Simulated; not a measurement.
# Scatterers in a linear Ir chain

Aim: how strongly do single defects scatter electrons in this chain?

Program: an electronic-structure code. Level of theory: DFT PBE, plane waves, PAW; relaxation of a chain's period, in the first sound run; inputs show where later runs differ. Results are calculated unless marked as measured.

## 1. The starting structure

The cell holds 1 atom: 1 Ir. Its edges and angles: a = 7.500 Å, b = 7.500 Å, c = 2.623 Å, α = 90.0°, β = 90.0°, γ = 90.0°. Vacuum lies along a and b. The structure's axis is c.

## 2. Relaxing the period

Band widths follow the bond lengths, so the chain is relaxed first. The atoms and the third cell vector are free; the box across stays fixed as vacuum. Moments are seeded so that a magnetic state can form if it lies lower. A Fermi-Dirac smearing is set since the result may be a metal. The pressure printed is a third of the stress's trace over the whole box, vacuum included; only the stress along the axis is relaxed.

Input file input.yaml:

```yaml
crystal:
  lattice:
    - [7.5, 0.0, 0.0]
    - [0.0, 7.5, 0.0]
    - [0.0, 0.0, 2.6226]
  atoms:
    - { symbol: Ir, position: [0.5, 0.5, 0.0], spin: 1.0 }
magnetization:
  spin_polarized: true
kpoints:
  mp_grid: { grid: [1, 1, 31] }
scf:
  occupations: { method: fermi_dirac, width: 0.05 }
hamiltonian:
  xc: pbe
relax:
  cell: { fix: [a, b, alpha, beta, gamma] }
  max_steps: 60
```

Launch:

```sh
> dft run input.yaml --threads 4 --pin off --max-ram 8192MiB --backend cpu --events-out ev --progress --plain --runs-dir out
```

Numbers of over 12 decimals in the logs are rounded to 6 here.

The program printed:

```text
Engine: dft, aarch64-unknown-linux-gnu
Pseudopotentials: kind: paw
Pseudopotential: Ir, paw, valence charge 17, recommended cutoff 420 eV (normal), Ir.paw
Functional definition: PBE
  parameter kappa = 0.804
  parameter beta = 0.066725
  exchange = pbe_x(kappa = kappa, mu = beta*pi^2/3)
  correlation = pbe_c(beta = beta)
Crystal: 1 atoms, lattice volume = 147.521 Å³
Basis set: ecut = 420 eV, 2913 PW (Γ), exchange–correlation on 108×108×36 points (8 copies of the dense FFT grid, shifted against one another)
Bands: 13, of which v1, the nominal top of the filled ones, is band 9 counted from 1 (8 counted from 0)
Symmetry: 16 space group operations
Space group: P4/mmm (ITA 123), of the structure as read, at distance tolerance 5.3e-5 Å
Magnetic group: BNS 123.339 (UNI 999), of the structure as read, at distance tolerance 5.3e-5 Å
k-points: 16 of 31
Non-local potential: Ir, projectors of the file, l = 0: 3, l = 1: 2, l = 2: 2, l = 3: 1
PAW form: soft (Blöchl's): semilocal exchange-correlation on the pseudo side does not see the compensation charge
PAW one-centre angular grid: Ir, 590 points (default); XC on 64 Gauss nodes
Initial density: superposition of atomic densities (neutral atoms: chi_scale 0, normalization atom)
Starting moments: Σ|m| = 1 μB on 1 of 1 site
Initial wavefunctions: pseudopotential atomic-orbital guess
Functional: x = pbe(κ = 0.804, μ = 0.219515), c = pbe(β = 0.066725)
iter 1 solved again at ethr=6.15e-4 eV; its pass at ethr=3.10e-3 eV (dr2=1.05e-1 eV) is discarded
SCF iter   1: F=—  HF=-11930.440814 eV  |F-HF|=—  |Δ(HF+E_count)|=         —  Δρ=1.15e-2 (↑1.15e-2 ↓5.69e-3)  dr2=1.06e-1  dr2_m=7.71e-2  M=1.177 μB ∫|m|=1.178 μB  β_m=0.30  ethr=6.15e-4  ⟨swp⟩=1.0  Hψ=2943  notcnv=0
Mixer restart at iter 1: flushing history
preconditioner: auto → LDOS  [metal: Δε(μ)=0.055 eV  Ē_g=5.751 eV  σ=0.050 eV  W_gap=0.27  n_scr=20 (ndim 8)  ℏωp=9.2 eV  f_vac=0.678  D(μ)=3.57/eV (n_scr^D=20)]
spin=Collinear: LDOS preconditioning applied to the charge; magnetization (m = ρ↑ − ρ↓) channel mixes plain (no charge-response kernel on spin).
SCF iter   2: F=—  HF=-11930.638193 eV  |F-HF|=—  |Δ(HF+E_count)|=         —  Δρ=9.53e-3 (↑9.53e-3 ↓7.06e-3)  dr2=3.81e-2  dr2_m=8.22e-2  M=1.491 μB ∫|m|=1.492 μB  β_m=0.30  ethr=6.15e-4  ⟨swp⟩=2.2  Hψ=569  notcnv=0
Mixer restart at iter 2: flushing history
SCF iter   3: F=—  HF=-11930.709391 eV  |F-HF|=—  |Δ(HF+E_count)|=   7.12e-2  Δρ=6.80e-3 (↑6.80e-3 ↓5.52e-3)  dr2=1.62e-2  dr2_m=4.60e-2  M=1.531 μB ∫|m|=1.532 μB  β_m=0.65  ethr=2.24e-4  ⟨swp⟩=2.5  Hψ=640  notcnv=0
SCF iter   4: F=—  HF=-11930.789021 eV  |F-HF|=—  |Δ(HF+E_count)|=   7.96e-2  Δρ=8.10e-4 (↑8.02e-4 ↓8.10e-4)  dr2=8.45e-4  dr2_m=3.66e-4  M=1.599 μB ∫|m|=1.601 μB  β_m=0.71  ethr=9.51e-5  ⟨swp⟩=2.7  Hψ=870  notcnv=0
SCF iter   5: F=—  HF=-11930.790145 eV  |F-HF|=—  |Δ(HF+E_count)|=   1.12e-3  Δρ=3.13e-4 (↑2.55e-4 ↓3.13e-4)  dr2=2.02e-4  dr2_m=4.57e-5  M=1.602 μB ∫|m|=1.604 μB  β_m=0.82  ethr=4.97e-6  ⟨swp⟩=2.2  Hψ=840  notcnv=0
SCF iter   6: F=—  HF=-11930.790315 eV  |F-HF|=—  |Δ(HF+E_count)|=   1.71e-4  Δρ=6.15e-5 (↑6.15e-5 ↓4.67e-5)  dr2=5.59e-6  dr2_m=1.80e-6  M=1.601 μB ∫|m|=1.603 μB  β_m=0.81  ethr=1.19e-6  ⟨swp⟩=2.0  Hψ=665  notcnv=0
SCF iter   7: F=—  HF=-11930.790319 eV  |F-HF|=—  |Δ(HF+E_count)|=   3.26e-6  Δρ=3.18e-5 (↑1.83e-5 ↓3.18e-5)  dr2=1.65e-6  dr2_m=3.71e-7  M=1.602 μB ∫|m|=1.604 μB  β_m=0.89  ethr=3.29e-8  ⟨swp⟩=2.2  Hψ=645  notcnv=0
SCF iter   8: F=—  HF=-11930.790321 eV  |F-HF|=—  |Δ(HF+E_count)|=   2.03e-6  Δρ=6.66e-6 (↑6.66e-6 ↓6.48e-6)  dr2=5.21e-8  dr2_m=3.92e-8  M=1.602 μB ∫|m|=1.604 μB  β_m=0.87  ethr=9.72e-9  ⟨swp⟩=2.5  Hψ=746  notcnv=0
SCF iter   9: F=—  HF=-11930.790321 eV  |F-HF|=—  |Δ(HF+E_count)|=   1.42e-7  Δρ=4.58e-6 (↑2.83e-6 ↓4.58e-6)  dr2=2.74e-8  dr2_m=1.20e-8  M=1.602 μB ∫|m|=1.604 μB  β_m=0.94  ethr=3.06e-10  ⟨swp⟩=2.3  Hψ=611  notcnv=0
SCF iter  10: F=-11930.790321 eV  HF=-11930.790321 eV  |F-HF|=2.26e-10  |Δ(HF+E_count)|=   1.74e-8  Δρ=1.59e-6 (↑4.83e-7 ↓1.59e-6)  dr2=1.67e-9  dr2_m=1.06e-9  M=1.602 μB ∫|m|=1.604 μB  ethr=1.61e-10  ⟨swp⟩=2.0  Hψ=1367  notcnv=0
SCF 1 converged in 10 iterations: F = -11930.790321 eV  dr2 = 1.67e-9
  greatest PAW one-centre occupation: 1.001 electrons in one spin orbital (limit 2), on the Ir atom at site 0 (counted from 0), in its partial waves of l = 1
relax step   1: F+E_penalty+E_count = -11930.79032094 eV  Δ(F+E_penalty+E_count) = +0.000e0 eV  max|allowed force component| = 0.000e0 eV/Å  Δτ_max = 0.0000 Å  P = -2.872 GPa  Ω = 147.521 Å³  fix = [a, b, alpha, beta, gamma]  reactions: a -0.122, b -0.122 GPa  (10 SCF iters, dr2 threshold 1.00e-7 eV, accepted)
Crystal: 1 atoms, lattice volume = 140.330 Å³
Basis set: ecut = 420 eV, 2745 PW (Γ), exchange–correlation on 108×108×36 points (8 copies of the dense FFT grid, shifted against one another)
Initial density: handed on by an earlier stage of this run
Starting moments: Σ|m| = 1 μB on 1 of 1 site; this step starts from the density that it was given
Initial wavefunctions: those handed on with the density
iter 1 solved again at ethr=2.00e-5 eV; its pass at ethr=3.10e-3 eV (dr2=3.40e-3 eV) is discarded
SCF iter   1: F=—  HF=-11931.154230 eV  |F-HF|=—  |Δ(HF+E_count)|=         —  Δρ=4.88e-3 (↑4.88e-3 ↓3.80e-3)  dr2=3.35e-3  dr2_m=2.23e-2  M=1.307 μB ∫|m|=1.310 μB  β_m=0.30  ethr=2.00e-5  ⟨swp⟩=1.5  Hψ=3061  notcnv=0
preconditioner: auto → LDOS  [metal: Δε(μ)=0.053 eV  Ē_g=6.276 eV  σ=0.050 eV  W_gap=0.26  n_scr=20 (ndim 8)  ℏωp=9.4 eV  f_vac=0.691  D(μ)=2.76/eV (n_scr^D=20)]
spin=Collinear: LDOS preconditioning applied to the charge; magnetization (m = ρ↑ − ρ↓) channel mixes plain (no charge-response kernel on spin).
SCF iter   2: F=—  HF=-11931.152898 eV  |F-HF|=—  |Δ(HF+E_count)|=   1.33e-3  Δρ=3.63e-3 (↑3.63e-3 ↓3.07e-3)  dr2=1.39e-3  dr2_m=1.35e-2  M=1.281 μB ∫|m|=1.285 μB  β_m=0.65  ethr=1.97e-5  ⟨swp⟩=1.9  Hψ=445  notcnv=0
SCF iter   3: F=—  HF=-11931.153754 eV  |F-HF|=—  |Δ(HF+E_count)|=   8.56e-4  Δρ=9.24e-4 (↑9.24e-4 ↓6.36e-4)  dr2=1.32e-4  dr2_m=7.14e-4  M=1.177 μB ∫|m|=1.182 μB  β_m=0.80  ethr=8.19e-6  ⟨swp⟩=2.0  Hψ=810  notcnv=0
SCF iter   4: F=—  HF=-11931.154513 eV  |F-HF|=—  |Δ(HF+E_count)|=   7.59e-4  Δρ=5.34e-4 (↑5.34e-4 ↓4.58e-4)  dr2=6.23e-5  dr2_m=2.68e-4  M=1.136 μB ∫|m|=1.141 μB  β_m=0.90  ethr=7.74e-7  ⟨swp⟩=2.0  Hψ=756  notcnv=0
SCF iter   5: F=—  HF=-11931.155302 eV  |F-HF|=—  |Δ(HF+E_count)|=   7.89e-4  Δρ=6.53e-5 (↑6.53e-5 ↓4.99e-5)  dr2=6.46e-6  dr2_m=2.83e-6  M=1.067 μB ∫|m|=1.071 μB  β_m=0.87  ethr=3.66e-7  ⟨swp⟩=2.9  Hψ=877  notcnv=0
[...]
SCF iter   6: F=—  HF=-11931.440609 eV  |F-HF|=—  |Δ(HF+E_count)|=   5.69e-6  Δρ=1.71e-5 (↑1.66e-5 ↓1.71e-5)  dr2=3.00e-7  dr2_m=2.36e-7  M=0.737 μB ∫|m|=0.739 μB  β_m=0.88  ethr=8.64e-9  ⟨swp⟩=2.0  Hψ=693  notcnv=0
SCF iter   7: F=—  HF=-11931.440609 eV  |F-HF|=—  |Δ(HF+E_count)|=   8.27e-7  Δρ=3.18e-6 (↑2.05e-6 ↓3.18e-6)  dr2=1.87e-8  dr2_m=1.98e-9  M=0.736 μB ∫|m|=0.738 μB  β_m=0.81  ethr=1.77e-9  ⟨swp⟩=2.0  Hψ=721  notcnv=0
iter 8 did not close the SCF: its close was put off for a magnetic moment that had not settled (scf_convergence_deferred on its scf_iter line)
SCF iter   8: F=-11931.440609 eV  HF=-11931.440609 eV  |F-HF|=4.49e-10  |Δ(HF+E_count)|=   7.05e-9  Δρ=1.44e-6 (↑1.02e-6 ↓1.44e-6)  dr2=9.77e-10  dr2_m=1.43e-9  M=0.736 μB ∫|m|=0.738 μB  β_m=0.86  ethr=1.10e-10  ⟨swp⟩=1.9  Hψ=1376  notcnv=0
SCF iter   9: F=-11931.440609 eV  HF=-11931.440609 eV  |F-HF|=3.82e-11  |Δ(HF+E_count)|=   1.07e-9  Δρ=2.78e-7 (↑1.89e-7 ↓2.78e-7)  dr2=5.31e-11  dr2_m=5.34e-11  M=0.736 μB ∫|m|=0.738 μB  ethr=5.74e-12  ⟨swp⟩=1.0  Hψ=1239  notcnv=0
SCF 3 converged in 9 iterations: F = -11931.440609 eV  dr2 = 5.31e-11
  greatest PAW one-centre occupation: 1.000 electrons in one spin orbital (limit 2), on the Ir atom at site 0 (counted from 0), in its partial waves of l = 0
relax step   3: F+E_penalty+E_count = -11931.44060942 eV  Δ(F+E_penalty+E_count) = -2.853e-1 eV  max|allowed force component| = 0.000e0 eV/Å  Δτ_max = 0.0000 Å  P = -1.541 GPa  Ω = 133.138 Å³  energy of the carried Pulay correction = +8.083e-4 eV  fix = [a, b, alpha, beta, gamma]  reactions: a -0.125, b -0.125 GPa  (9 SCF iters, dr2 threshold 1.00e-7 eV, accepted)
[...]
relax step   4: F+E_penalty+E_count = -11931.48858158 eV  Δ(F+E_penalty+E_count) = -4.797e-2 eV  max|allowed force component| = 0.000e0 eV/Å  Δτ_max = 0.0000 Å  P = +0.928 GPa  Ω = 126.069 Å³  energy of the carried Pulay correction = +1.224e-3 eV  fix = [a, b, alpha, beta, gamma]  reactions: a -0.124, b -0.124 GPa  (7 SCF iters, dr2 threshold 1.00e-7 eV, accepted)
[...]
relax step   5: F+E_penalty+E_count = -11931.51010640 eV  Δ(F+E_penalty+E_count) = -2.152e-2 eV  max|allowed force component| = 0.000e0 eV/Å  Δτ_max = 0.0000 Å  P = -0.076 GPa  Ω = 128.419 Å³  energy of the carried Pulay correction = +1.084e-3 eV  fix = [a, b, alpha, beta, gamma]  reactions: a -0.125, b -0.125 GPa  (7 SCF iters, dr2 threshold 1.00e-7 eV, accepted)
Basis set: ecut = 420 eV, 2511 PW (Γ), exchange–correlation on 108×108×32 points (8 copies of the dense FFT grid, shifted against one another)
Initial wavefunctions: pseudopotential atomic-orbital guess (no wavefunctions were taken with the density)
iter 1 solved again at ethr=1.92e-7 eV; its pass at ethr=3.10e-3 eV (dr2=3.26e-5 eV) is discarded
SCF iter   1: F=—  HF=-11931.508399 eV  |F-HF|=—  |Δ(HF+E_count)|=         —  Δρ=1.22e-4 (↑1.22e-4 ↓1.22e-4)  dr2=1.28e-5  dr2_m=1.25e-7  M=0.643 μB ∫|m|=0.644 μB  β_m=0.65  ethr=1.92e-7  ⟨swp⟩=3.6  Hψ=3577  notcnv=0
preconditioner: auto → LDOS  [metal: Δε(μ)=0.077 eV  Ē_g=7.108 eV  σ=0.050 eV  W_gap=0.33  n_scr=8 (ndim 8)  ℏωp=9.8 eV  f_vac=0.698  D(μ)=2.15/eV (n_scr^D=12)]
spin=Collinear: LDOS preconditioning applied to the charge; magnetization (m = ρ↑ − ρ↓) channel mixes plain (no charge-response kernel on spin).
SCF iter   2: F=—  HF=-11931.508403 eV  |F-HF|=—  |Δ(HF+E_count)|=   4.47e-6  Δρ=4.15e-5 (↑4.15e-5 ↓3.98e-5)  dr2=1.01e-6  dr2_m=2.23e-7  M=0.643 μB ∫|m|=0.645 μB  β_m=0.57  ethr=7.52e-8  ⟨swp⟩=2.0  Hψ=678  notcnv=0
SCF iter   3: F=—  HF=-11931.508404 eV  |F-HF|=—  |Δ(HF+E_count)|=   1.21e-6  Δρ=1.47e-5 (↑1.40e-5 ↓1.47e-5)  dr2=1.08e-7  dr2_m=1.23e-7  M=0.644 μB ∫|m|=0.645 μB  β_m=0.78  ethr=5.96e-9  ⟨swp⟩=2.1  Hψ=521  notcnv=0
SCF iter   4: F=—  HF=-11931.508405 eV  |F-HF|=—  |Δ(HF+E_count)|=   1.84e-7  Δρ=4.50e-6 (↑3.27e-6 ↓4.50e-6)  dr2=5.71e-9  dr2_m=1.49e-8  M=0.644 μB ∫|m|=0.645 μB  β_m=0.89  ethr=6.34e-10  ⟨swp⟩=2.4  Hψ=648  notcnv=0
SCF iter   5: F=—  HF=-11931.508405 eV  |F-HF|=—  |Δ(HF+E_count)|=   7.82e-9  Δρ=8.40e-7 (↑8.28e-7 ↓8.40e-7)  dr2=5.34e-10  dr2_m=6.01e-10  M=0.644 μB ∫|m|=0.645 μB  β_m=0.95  ethr=3.36e-11  ⟨swp⟩=2.1  Hψ=677  notcnv=0
SCF iter   6: F=—  HF=-11931.508405 eV  |F-HF|=—  |Δ(HF+E_count)|=   3.08e-8  Δρ=2.03e-7 (↑2.03e-7 ↓1.70e-7)  dr2=8.02e-11  dr2_m=1.03e-11  M=0.644 μB ∫|m|=0.645 μB  β_m=0.91  ethr=3.14e-12  ⟨swp⟩=2.4  Hψ=693  notcnv=0
SCF iter   7: F=—  HF=-11931.508405 eV  |F-HF|=—  |Δ(HF+E_count)|=  3.64e-12  Δρ=3.95e-8 (↑3.95e-8 ↓2.83e-8)  dr2=1.64e-12  dr2_m=9.51e-13  M=0.644 μB ∫|m|=0.645 μB  β_m=0.89  ethr=1.00e-12  ⟨swp⟩=2.2  Hψ=624  notcnv=0
SCF iter   8: F=-11931.508405 eV  HF=-11931.508405 eV  |F-HF|=7.28e-12  |Δ(HF+E_count)|=  9.09e-12  Δρ=6.36e-9 (↑6.36e-9 ↓4.60e-9)  dr2=7.12e-14  dr2_m=1.81e-14  M=0.644 μB ∫|m|=0.645 μB  ethr=1.00e-12  ⟨swp⟩=3.7  Hψ=1515  notcnv=0
SCF 6 converged in 8 iterations: F = -11931.508405 eV  dr2 = 7.12e-14
relax step   6: F+E_penalty+E_count = -11931.50840461 eV  Δ(F+E_penalty+E_count) = +1.702e-3 eV  max|allowed force component| = 0.000e0 eV/Å  Δτ_max = 0.0000 Å  P = -0.076 GPa  Ω = 128.419 Å³  fix = [a, b, alpha, beta, gamma]  reactions: a -0.123, b -0.123 GPa  stress off target by 1.83e-2 GPa on what of the cell is left free  SCF on the basis re-selected at this cell (its energy is not comparable with the rows above)  (8 SCF iters)
basis re-selected at this cell: Δ(F+E_penalty+E_count) = +1.702e-3 eV, ΔP = +0.001 GPa vs the last step (what re-selecting the basis moved, of the pressure what is left beyond the Pulay correction that the steps carried, after the strain that the cell walked since its last selection, with what the two solves' SCF thresholds leave and, on support functions, any second-order correction that the steps lacked; it is no measure of the basis error at this ecutwfc). The dense FFT grid was sized anew with the basis: this SCF ran on 54×54×16 points, the steps before it on 54×54×18, so part of this shift can come from that change (see relax.cell in the input reference). [rest of the remark cut]
SCF converged after 8 iterations
Magnetization: 0.6438 μB (8.8219 up, 8.1781 down)
Absolute magnetization: 0.6454 μB (∫|ρ↑−ρ↓|, with the PAW one-centre terms)
Spin contamination: 0.0010 ħ² per cell (⟨S²⟩ above its minimum at these occupations)
Per-site moments (μB) at R_I (Å): [(0.457000, 0.941738)]
Free energy (F): -11931.508405 eV
Harris-Foulkes:  -11931.508405 eV  (|F-HF|=7.28e-12)
Internal energy: -11931.490863 eV  (E = F + TS)
E sigma→0 (E₀):  -11931.499634 eV
Entropy (-TS):   -0.017542 eV (-17.542 meV/atom)
Fermi energy:    -2.343390 eV
--- Per-component energies (eV) ---
  E_band       = -532.520452
  E_kinetic    = 619.438540
  E_local      = -4713.706505  (includes V_loc(G=0)·N_el)
  E_nonlocal   = 76.732668
  E_hartree    = 2006.269967
  E_xc         = -263.580212
  E_vxc        = -293.911262  (∫ρ·V_xc dr)
  E_paw        = -9224.542459  (= ΣΔE_a)
  E_vpaw       = -233.613875  (= ΣTr[D̂ρ^β])
  E_aug_tail   = 0.000067  (compensation charges beyond the density's cutoff)
  E_ewald      = -432.102929
  E_smearing   = -0.017542  (= −TS)
  E_closure    = -0.000000  (closes the sum)
  Σ components = -11931.508405   (vs F -11931.508405, Δ=0.00e0)
--- Forces (eV/Å), atoms counted from 1 ---
  atom   1  Ir     0.00000000     0.00000000     0.00000000
  max |Σ_I F_I| component: 2.52e-29 eV/Å
--- Stress (GPa, compression-positive) ---
       -0.122554       0.000000       0.000000
        0.000000      -0.122554       0.000000
        0.000000       0.000000       0.018329
  P = ⅓ Tr σ = -0.0756 GPa (-0.756 kbar)
--- Relaxed structure (5 steps of the walk, 5 accepted, 1 SCFs on fresh bases) ---
  F+E_penalty+E_count = -11931.50840461 eV   max|allowed force component| = 0.000e0 eV/Å   (the final SCF, on the basis selected at the relaxed cell)
  cell:  # Å, volume = 128.4188 Å³
    - [7.5, 0.0, 0.0]
    - [0.0, 7.5, 0.0]
    - [0.0, 0.0, 2.283000]
  atoms:
    - { symbol: Ir, position: [0.5, 0.5, 0.0] }
```

The job ended after 8.4 s (4 threads of Arm Neoverse V1, shared host; peak memory 0.4 GiB).

Relaxation path:

| step | energy less that of the first step (eV) | largest force component (eV/Å) | pressure (GPa) | volume (Å³) |
| --- | --- | --- | --- | --- |
| 1 | 0.0000 | 0.0000 | -2.87 | 147.52 |
| 2 | -0.3650 | 0.0000 | -2.65 | 140.33 |
| 3 | -0.6503 | 0.0000 | -1.54 | 133.14 |
| 4 | -0.6983 | 0.0000 | 0.93 | 126.07 |
| 5 | -0.7198 | 0.0000 | -0.08 | 128.42 |
| 6* | -0.7181 | 0.0000 | -0.08 | 128.42 |

Relaxation steps marked * repeat the geometry before them on a plane-wave basis chosen anew for their cell, so energy and pressure can jump there.

| cell as run | before | after | change |
| --- | --- | --- | --- |
| c (Å) | 2.623 | 2.283 | -12.9 % |

Final coordinates:

```xyz
1
Lattice="7.5000 0.0000 0.0000 0.0000 7.5000 0.0000 0.0000 0.0000 2.2830" Properties=species:S:1:pos:R:3
Ir    3.7500    3.7500    0.0000
```

This step gave:

```yaml
energy_at_zero_smearing: -11931.4996 eV
total_moment: 0.6438 μB
absolute_moment: 0.6454 μB
cell_length_along_the_wire: 2.283 Å
```

Site moment by atom:

| atom | site moment (μB) |
| --- | --- |
| Ir1 | 0.457 |

The cell's length comes to 2.283 Å with an absolute moment of 0.65 μB a cell. That is -13 % against the start, more than a small adjustment.

The cell shrank by 12.9 % in its periodic edges.

[end of part 1 of 5]

[Logs are printed without paths, hosts, clocks, repeated set-up lines and the standing remarks that a program may print on its own settings, such as how far it seeks lower states.]

[Hosts, paths, dates, database ids (printed as entryN), source tags and the programs' standing remarks are cut or masked in the printed files.]
